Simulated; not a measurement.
Entries from a set of simulations; values are calculated unless marked as measured.

```
! title: Lattice dynamics of ZrC (model cell, started as CsCl type)
! method: DFT LDA, scalar-relativistic, plane waves, PAW
! program: unnamed code
! settings of one run: cutoff 420 eV, 12×12×12 k-mesh, 4×4×4 q-mesh, Methfessel-Paxton occupations, smearing width 0.15 eV
! cost: 2 runs, 89 s in all on 4 threads of Arm Neoverse V2, shared host (the runs of this entry)
! notes: The structure was built from a prototype and need not be the compound’s stable phase. The program’s warnings: vibrations at or below zero. With no gap, or one that is small against the smearing, the frequencies hang on the k mesh and the smearing, most of all near Kohn anomalies. The starting cell was built on a prototype and not taken from a measurement, so the phase need not exist. These are harmonic frequencies at zero temperature: anharmonic shifts, linewidths and thermal expansion are left out.
! space group (within 0.01 Å): Pm-3m
! volume per atom: 11.8 Å³
! electronic character: no gap on this mesh
! highest optical mode at the zone centre (no LO-TO term): 224 cm⁻¹
! lowest optical zone-centre mode: 224 cm⁻¹
! lowest mode on the q mesh (acoustic modes at Γ apart): -234 cm⁻¹
! highest frequency on the path or at a solved wavevector: 483 cm⁻¹
! imaginary modes on the 4×4×4 q mesh: yes
CELL_PARAMETERS angstrom
2.87054 0.00000 0.00000
0.00000 2.87054 0.00000
0.00000 0.00000 2.87054
ATOMIC_POSITIONS crystal
Zr 0.00000 0.00000 0.00000
C 0.50000 0.50000 0.50000
```

[Logs are printed without paths, hosts, clocks, repeated set-up lines and the standing remarks that a program may print on its own settings, such as how far it seeks lower states.]

[Hosts, paths, dates, database ids (printed as entryN), source tags and the programs' standing remarks are cut or masked in the printed files.]
